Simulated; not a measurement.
**Quasiparticle gap of MoSTe/MoSTe (bilayer of trigonal-prismatic sheets)**

Wanted: the fundamental gap of MoSTe/MoSTe (bilayer of trigonal-prismatic sheets) with a many-body correction, and what it costs.

Program: the unnamed code. Level of theory: HSE06, then G0W0 on it, plane waves, PAW. Results are calculated unless marked as measured.

**1. The structure**

The cell holds 6 atoms: 2 Mo, 2 S and 2 Te. Its edges and angles: a = 3.326 Å, b = 3.326 Å, c = 43.700 Å, α = 90.0°, β = 90.0°, γ = 120.0°. Regions: layer 1 (MoSTe), 3 atoms (1 Mo, 1 S and 1 Te); layer 2 (MoSTe), 3 atoms (1 Mo, 1 S and 1 Te). Vacuum lies along c.

The structure was relaxed with PBE-D3(BJ). The runs that relaxed it are not among those shown. Spin-orbit coupling is left out unless a step names it. The Coulomb interaction is cut off across the vacuum.

**2. HSE06 levels on the mesh and at the corners of the zone**

HSE06 mixes in a quarter of exact exchange at short range. Exchange couples all pairs of k points, which makes a full band path dear, so levels are read on the mesh and at chosen points.

This step: DFT, HSE06, plane waves, PAW; PAW set soft_1.

input.yaml reads:

```yaml
crystal:
  lattice:
    - [3.3255730885, 0.0, 0.0]
    - [-1.6627865443, 2.8800307768, 0.0]
    - [0.0, 0.0, 43.7]
  atoms:
    - { symbol: Mo, position: [0.3333333333, 0.6666666667, 0.4264912392] }
    - { symbol: S, position: [0.6666666667, 0.3333333333, 0.460264441] }
    - { symbol: Te, position: [0.6666666667, 0.3333333333, 0.3827576964] }
    - { symbol: Mo, position: [0.3333333333, 0.6666666667, 0.5735087608] }
    - { symbol: S, position: [0.6666666667, 0.3333333333, 0.539735559] }
    - { symbol: Te, position: [0.6666666667, 0.3333333333, 0.6172423036] }
  periodic: [true, true, false]
kpoints:
  mp_grid: { grid: [6, 6, 1] }
  band_path:
    path:
      - [0.0, 0.0, 0.0]
      - [0.5, 0.0, 0.0]
      - [0.3333333333, 0.3333333333, 0.0]
      - [0.2, 0.2, 0.0]
      - [0.1666666667, 0.1666666667, 0.0]
    npoints: 1
hamiltonian:
  xc: hse06
  pseudopotentials: { kind: paw, paw: { folder: soft_1 } }
scf:
  occupations: { method: fixed }
  n_extra_bands: 6
output:
  eigenvalues: true
```

Started as:

```
$ dft run input.yaml --threads 8 --pin off --max-ram 17510MiB --backend cpu --events-out ev --progress --plain --runs-dir out
```

Numbers of over 12 decimals in the logs are rounded to 6 here.

Log:

```text
scf.n_extra_bands = 6 over 36 filled bands (N_el = 72.0): the run solves 42 bands
Engine: dft, aarch64-unknown-linux-gnu
Pseudopotentials: kind: paw
Pseudopotential: Mo, paw, valence charge 14, recommended cutoff 420 eV (normal), soft_1/Mo.paw
Pseudopotential: S, paw, valence charge 6, recommended cutoff 420 eV (normal), soft_1/S.paw
Pseudopotential: Te, paw, valence charge 16, recommended cutoff 420 eV (normal), soft_1/Te.paw
Functional definition: HSE06
  parameter a = 0.25
  parameter omega = 0.11/bohr
  exchange = pbe_x - a*pbe_x_sr(omega) + a*exact_x_sr(omega)
  correlation = pbe_c
davidson cushion auto → on  (no smearing: the cushion is to keep the highest requested band from converging to the state above it; pin scf.eigensolver.cushion to override)
Crystal: 6 atoms, lattice volume = 418.548 Å³
Basis set: ecut = 420 eV, 8295 PW (Γ)
Bands: 42, of which v1, the nominal top of the filled ones, is band 36 counted from 1 (35 counted from 0)
Symmetry: 12 space group operations
Space group: P-6m2 (ITA 187), of the structure as read, at distance tolerance 7.5e-5 Å
k-points: 7 of 36 (time reversal used)
Non-local potential: Mo, projectors of the file, l = 0: 3, l = 1: 2, l = 2: 2, l = 3: 1
Non-local potential: S, projectors of the file, l = 0: 2, l = 1: 2, l = 2: 1
Non-local potential: Te, projectors of the file, l = 0: 2, l = 1: 2, l = 2: 2, l = 3: 1
PAW form: soft (Blöchl's): semilocal exchange-correlation on the pseudo side does not see the compensation charge
PAW frozen core: Mo, regenerated for the run's functional, and the local potential with it (the file was generated under x = pbe(κ = 0.804, μ = 0.219515), c = pbe(β = 0.066725))
PAW frozen core: S, regenerated for the run's functional, and the local potential with it (the file was generated under x = pbe(κ = 0.804, μ = 0.219515), c = pbe(β = 0.066725))
PAW frozen core: Te, regenerated for the run's functional, and the local potential with it (the file was generated under x = pbe(κ = 0.804, μ = 0.219515), c = pbe(β = 0.066725))
PAW one-centre angular grid: Mo, 590 points (default); XC on 64 Gauss nodes
PAW one-centre angular grid: S, 110 points (default); XC on 64 Gauss nodes
PAW one-centre angular grid: Te, 590 points (default); XC on 64 Gauss nodes
Initial density: superposition of atomic densities (neutral atoms: chi_scale 0, normalization atom)
Initial wavefunctions: pseudopotential atomic-orbital guess
Functional: x = pbe(κ = 0.804, μ = 0.219515), c = pbe(β = 0.066725), warm-up for x = pbe(κ = 0.804, μ = 0.219515) + 0.25 (exact − pbe) at short range (hse, ω = 0.207870 Å⁻¹), c = pbe(β = 0.066725); HSE06 as pw.x's `hse` composes it (authors' and Libxc's form: `xc: wpbeh`)
iter 1 solved again at ethr=1.46e-2 eV; its pass at ethr=1.00e-1 eV (dr2=1.05e1 eV) is discarded
SCF iter   1: F=—  HF=-25681.554658 eV  |F-HF|=—  |Δ(HF+E_count)|=         —  Δρ=3.69e-2  dr2=1.06e1  ethr=1.46e-2  ⟨swp⟩=2.3  Hψ=1519  notcnv=0
preconditioner: auto → none  [insulator: Δε(μ)=1.058 eV  Ē_g=7.693 eV  n_scr=28 (ndim 8)  ℏωp=10.9 eV  f_vac=0.667]
SCF iter   2: F=—  HF=-25688.416790 eV  |F-HF|=—  |Δ(HF+E_count)|=    6.86e0  Δρ=6.78e-2  dr2=1.74e2  ethr=1.46e-2  ⟨swp⟩=5.4  Hψ=885  notcnv=0  defer=4  recentre
SCF iter   3: F=—  HF=-25680.892310 eV  |F-HF|=—  |Δ(HF+E_count)|=    7.52e0  Δρ=2.42e-2  dr2=1.26e1  ethr=1.46e-2  ⟨swp⟩=4.4  Hψ=847  notcnv=0
SCF iter   4: F=—  HF=-25679.596235 eV  |F-HF|=—  |Δ(HF+E_count)|=    1.30e0  Δρ=1.64e-2  dr2=1.92e0  ethr=1.46e-2  ⟨swp⟩=2.3  Hψ=654  notcnv=0
iter 5 solved again at ethr=2.06e-4 eV; its pass at ethr=2.66e-3 eV (dr2=1.49e-1 eV) is discarded
SCF iter   5: F=—  HF=-25679.354895 eV  |F-HF|=—  |Δ(HF+E_count)|=   2.41e-1  Δρ=6.61e-3  dr2=1.52e-1  ethr=2.06e-4  ⟨swp⟩=3.3  Hψ=1454  notcnv=0
SCF iter   6: F=—  HF=-25679.346950 eV  |F-HF|=—  |Δ(HF+E_count)|=   7.94e-3  Δρ=3.11e-3  dr2=7.46e-2  ethr=2.06e-4  ⟨swp⟩=3.1  Hψ=771  notcnv=0
SCF iter   7: F=—  HF=-25679.343486 eV  |F-HF|=—  |Δ(HF+E_count)|=   3.46e-3  Δρ=1.76e-3  dr2=9.69e-2  ethr=1.04e-4  ⟨swp⟩=3.0  Hψ=691  notcnv=0
SCF iter   8: F=—  HF=-25679.332932 eV  |F-HF|=—  |Δ(HF+E_count)|=   1.06e-2  Δρ=4.45e-4  dr2=5.04e-3  ethr=1.04e-4  ⟨swp⟩=3.0  Hψ=675  notcnv=0
[...]
SCF 1 stopped early in 10 iterations: F = -25679.332594 eV  dr2 = 3.25e-6
  greatest PAW one-centre occupation: 0.999 electrons in one spin orbital (limit 2), on the Mo atom at site 3 (counted from 0), in its partial waves of l = 0
Initial density: handed on by an earlier stage of this run
Initial wavefunctions: those handed on with the density
Functional: x = pbe(κ = 0.804, μ = 0.219515) + 0.25 (exact − pbe) at short range (hse, ω = 0.207870 Å⁻¹), c = pbe(β = 0.066725); HSE06 as pw.x's `hse` composes it (authors' and Libxc's form: `xc: wpbeh`)
Exchange kernel: α = 0.2500, screened, ω = 0.2079 Å⁻¹, Wigner–Seitz truncation, v(0) = 1045.3754 eV·Å³, q-mesh 6×6×1, nearest image of the exchange supercell L = 19.95 Å, pair-density grid 18×18×192, without the augmentation charges, whose exchange is taken in its separable form by FFT convolution over the k-point mesh (sized by the pseudopotential files, 20×20×300 at the most), smooth part of the exact exchange by density-matrix convolution
Frozen-core exchange: fock
[...]
preconditioner: auto → none  [insulator: Δε(μ)=1.031 eV  Ē_g=8.328 eV  n_scr=28 (ndim 8)  ℏωp=10.9 eV  f_vac=0.673]
[...]
SCF iter   3: F=—  HF=-25693.121469 eV  |F-HF|=—  |Δ(HF+E_count)|=   1.31e-2  Δρ=7.25e-4  dr2=3.84e-3  ethr=4.51e-8  ⟨swp⟩=7.1  Hψ=1498  notcnv=0  defer=2
SCF iter   4: F=—  HF=-25693.120961 eV  |F-HF|=—  |Δ(HF+E_count)|=   5.09e-4  Δρ=3.14e-4  dr2=1.06e-3  ethr=4.51e-8  ⟨swp⟩=5.1  Hψ=1135  notcnv=0
SCF iter   5: F=—  HF=-25693.120844 eV  |F-HF|=—  |Δ(HF+E_count)|=   1.16e-4  Δρ=7.81e-5  dr2=3.03e-4  ethr=4.51e-8  ⟨swp⟩=4.3  Hψ=1025  notcnv=0
SCF iter   6: F=—  HF=-25693.122665 eV  |F-HF|=—  |Δ(HF+E_count)|=   1.82e-3  Δρ=3.09e-4  dr2=1.33e-3  ethr=2.11e-8  ⟨swp⟩=5.4  Hψ=1179  notcnv=0  defer=2
SCF iter   7: F=—  HF=-25693.122454 eV  |F-HF|=—  |Δ(HF+E_count)|=   2.12e-4  Δρ=3.77e-5  dr2=2.41e-5  ethr=2.11e-8  ⟨swp⟩=5.1  Hψ=1061  notcnv=0
SCF iter   8: F=—  HF=-25693.122544 eV  |F-HF|=—  |Δ(HF+E_count)|=   9.08e-5  Δρ=6.94e-5  dr2=4.12e-5  ethr=1.19e-8  ⟨swp⟩=4.9  Hψ=938  notcnv=0  defer=2
SCF iter   9: F=-25693.122537 eV  HF=-25693.122537 eV  |F-HF|=4.45e-7  |Δ(HF+E_count)|=   7.05e-6  Δρ=1.23e-5  dr2=1.76e-6  ethr=1.19e-8  ⟨swp⟩=3.9  Hψ=803  notcnv=0
SCF 2 stopped early in 9 iterations: F = -25693.122537 eV  dr2 = 1.76e-6
  greatest PAW one-centre occupation: 0.999 electrons in one spin orbital (limit 2), on the Mo atom at site 0 (counted from 0), in its partial waves of l = 0
hybrid outer 1: dexx = +2.165e-2 eV, tail = 6.45e-5 eV
Exchange kernel: α = 0.2500, screened, ω = 0.2079 Å⁻¹, Wigner–Seitz truncation, v(0) = 1045.3754 eV·Å³, q-mesh 6×6×1, nearest image of the exchange supercell L = 19.95 Å, pair-density grid 18×18×192, without the augmentation charges, whose exchange is taken in its separable form by FFT convolution over the k-point mesh (sized by the pseudopotential files, 20×20×300 at the most), smooth part of the exact exchange by density-matrix convolution
Frozen-core exchange: fock
SCF iter   1: F=—  HF=-25693.122249 eV  |F-HF|=—  |Δ(HF+E_count)|=         —  Δρ=1.94e-5  dr2=1.44e-6  ethr=4.48e-7  ⟨swp⟩=3.6  Hψ=696  notcnv=0
preconditioner: auto → none  [insulator: Δε(μ)=1.029 eV  Ē_g=8.229 eV  n_scr=28 (ndim 8)  ℏωp=10.9 eV  f_vac=0.673]
SCF iter   2: F=—  HF=-25693.122251 eV  |F-HF|=—  |Δ(HF+E_count)|=   1.74e-6  Δρ=1.20e-5  dr2=5.17e-7  ethr=1.71e-9  ⟨swp⟩=5.4  Hψ=1094  notcnv=0
SCF iter   3: F=-25693.122251 eV  HF=-25693.122251 eV  |F-HF|=2.12e-9  |Δ(HF+E_count)|=   5.11e-8  Δρ=5.37e-6  dr2=6.93e-8  ethr=6.04e-10  ⟨swp⟩=3.1  Hψ=702  notcnv=0
SCF 3 converged in 3 iterations: F = -25693.122251 eV  dr2 = 6.93e-8
hybrid outer 2: dexx = +1.421e-6 eV, tail = 1.81e-7 eV, Δε = 1.43e-3 eV (about 9.72e-5 eV left of the loop's levels)
NSCF: frozen V_eff on 5 k-points
hybrid SCF converged: 2 outer / 12 inner (+10 warm-up), last move |dexx| = 1.42e-6 eV, tail = 1.81e-7 eV
Stability not checked: this state was not tested for a lower state beside it, because the functional holds exact exchange (a hybrid, or Hartree-Fock), whose exchange loop this test does not read (fock_operator; see scf.lower_state_search)
Free energy (F): -25693.122251 eV
Frozen-core exchange: fock
Harris-Foulkes:  -25693.122251 eV  (|F-HF|=2.12e-9)
Internal energy: -25693.122251 eV  (E = F + TS)
E sigma→0 (E₀):  -25693.122251 eV
Fermi energy:    -4.168453 eV
--- Per-component energies (eV) ---
  E_band       = -2036.938852
  E_kinetic    = 1398.556713
  E_local      = -314633.013176  (includes V_loc(G=0)·N_el)
  E_nonlocal   = 491.575084
  E_hartree    = 156390.896120
  E_xc         = -623.394015
  E_vxc        = -646.868924  (∫ρ·V_xc dr)
  E_exx        = -196.725490  (= α·E_x^exact, valence–valence)
  E_paw        = -16952.255843  (= ΣΔE_a)
  E_vpaw       = -1035.569650  (= ΣTr[D̂ρ^β])
  E_aug_tail   = 0.000274  (compensation charges beyond the density's cutoff)
  E_ewald      = 148432.664673
  E_core_change = -1.426592  (= ΣΔE_core)
  E_smearing   = -0.000000  (= −TS)
  E_closure    = 0.000000  (closes the sum)
  Σ components = -25693.122251   (vs F -25693.122251, Δ=-1.09e-11)
--- Band table (eV; the first three rows and the last of 7) ---
  k-point 0: bands = [... 32 lower, -5.7931, -5.7931, -5.1886, -4.1685, -1.5104, -1.5104, -1.4089, -1.4089, ... 2 higher]
  k-point 1: bands = [... 32 lower, -6.0455, -6.0440, -5.3334, -4.6986, -2.2936, -2.1915, -1.7570, -1.5770, ... 2 higher]
  k-point 2: bands = [... 32 lower, -6.0022, -5.7328, -5.7217, -5.6164, -2.8867, -2.7800, -2.3207, -2.2836, ... 2 higher]
  k-point 6: bands = [... 32 lower, -7.3792, -6.9591, -5.0805, -5.0683, -3.0989, -3.0980, -2.1116, -1.9131, ... 2 higher]
  the weakly bound empty levels are not read free of the cell's end (exact_exchange)
```

Elapsed: 88 s, on 8 threads of Arm Neoverse V1, shared host; peak memory 7.3 GiB; 11 min of CPU time.

This step gave:

```
gap                             : 0.9768 eV
valence top at                  : Γ
conduction bottom at            : k = (0.200, 0.200, 0.000)
least direct gap                : 1.969 eV
cell height                     : 43.7 Å
thickness between outer atoms   : 10.25 Å
ionisation potential (top face) : 4.168 eV
electron affinity (top face)    : 3.191 eV
exact-exchange fraction         : 0.25
```

The gap is indirect, with the least direct gap 0.99 eV higher.

(Continued in part 2 of 2.)

[Paths, hosts, dates, memory and timing lines, banners, echoed tables and standing remarks are left out of the program output.]

[Logs are printed without paths, hosts, clocks, repeated set-up lines and the standing remarks that a program may print on its own settings, such as how far it seeks lower states.]

[Runs of the session that timed out or met a known fault of the program may be left out.]

[Cells called generated may have been cut or substituted from an entry of the Crystallography Open Database or the Materials Project.]

[Hosts, paths, dates, database ids (printed as entryN), source tags and the programs' standing remarks are cut or masked in the printed files.]
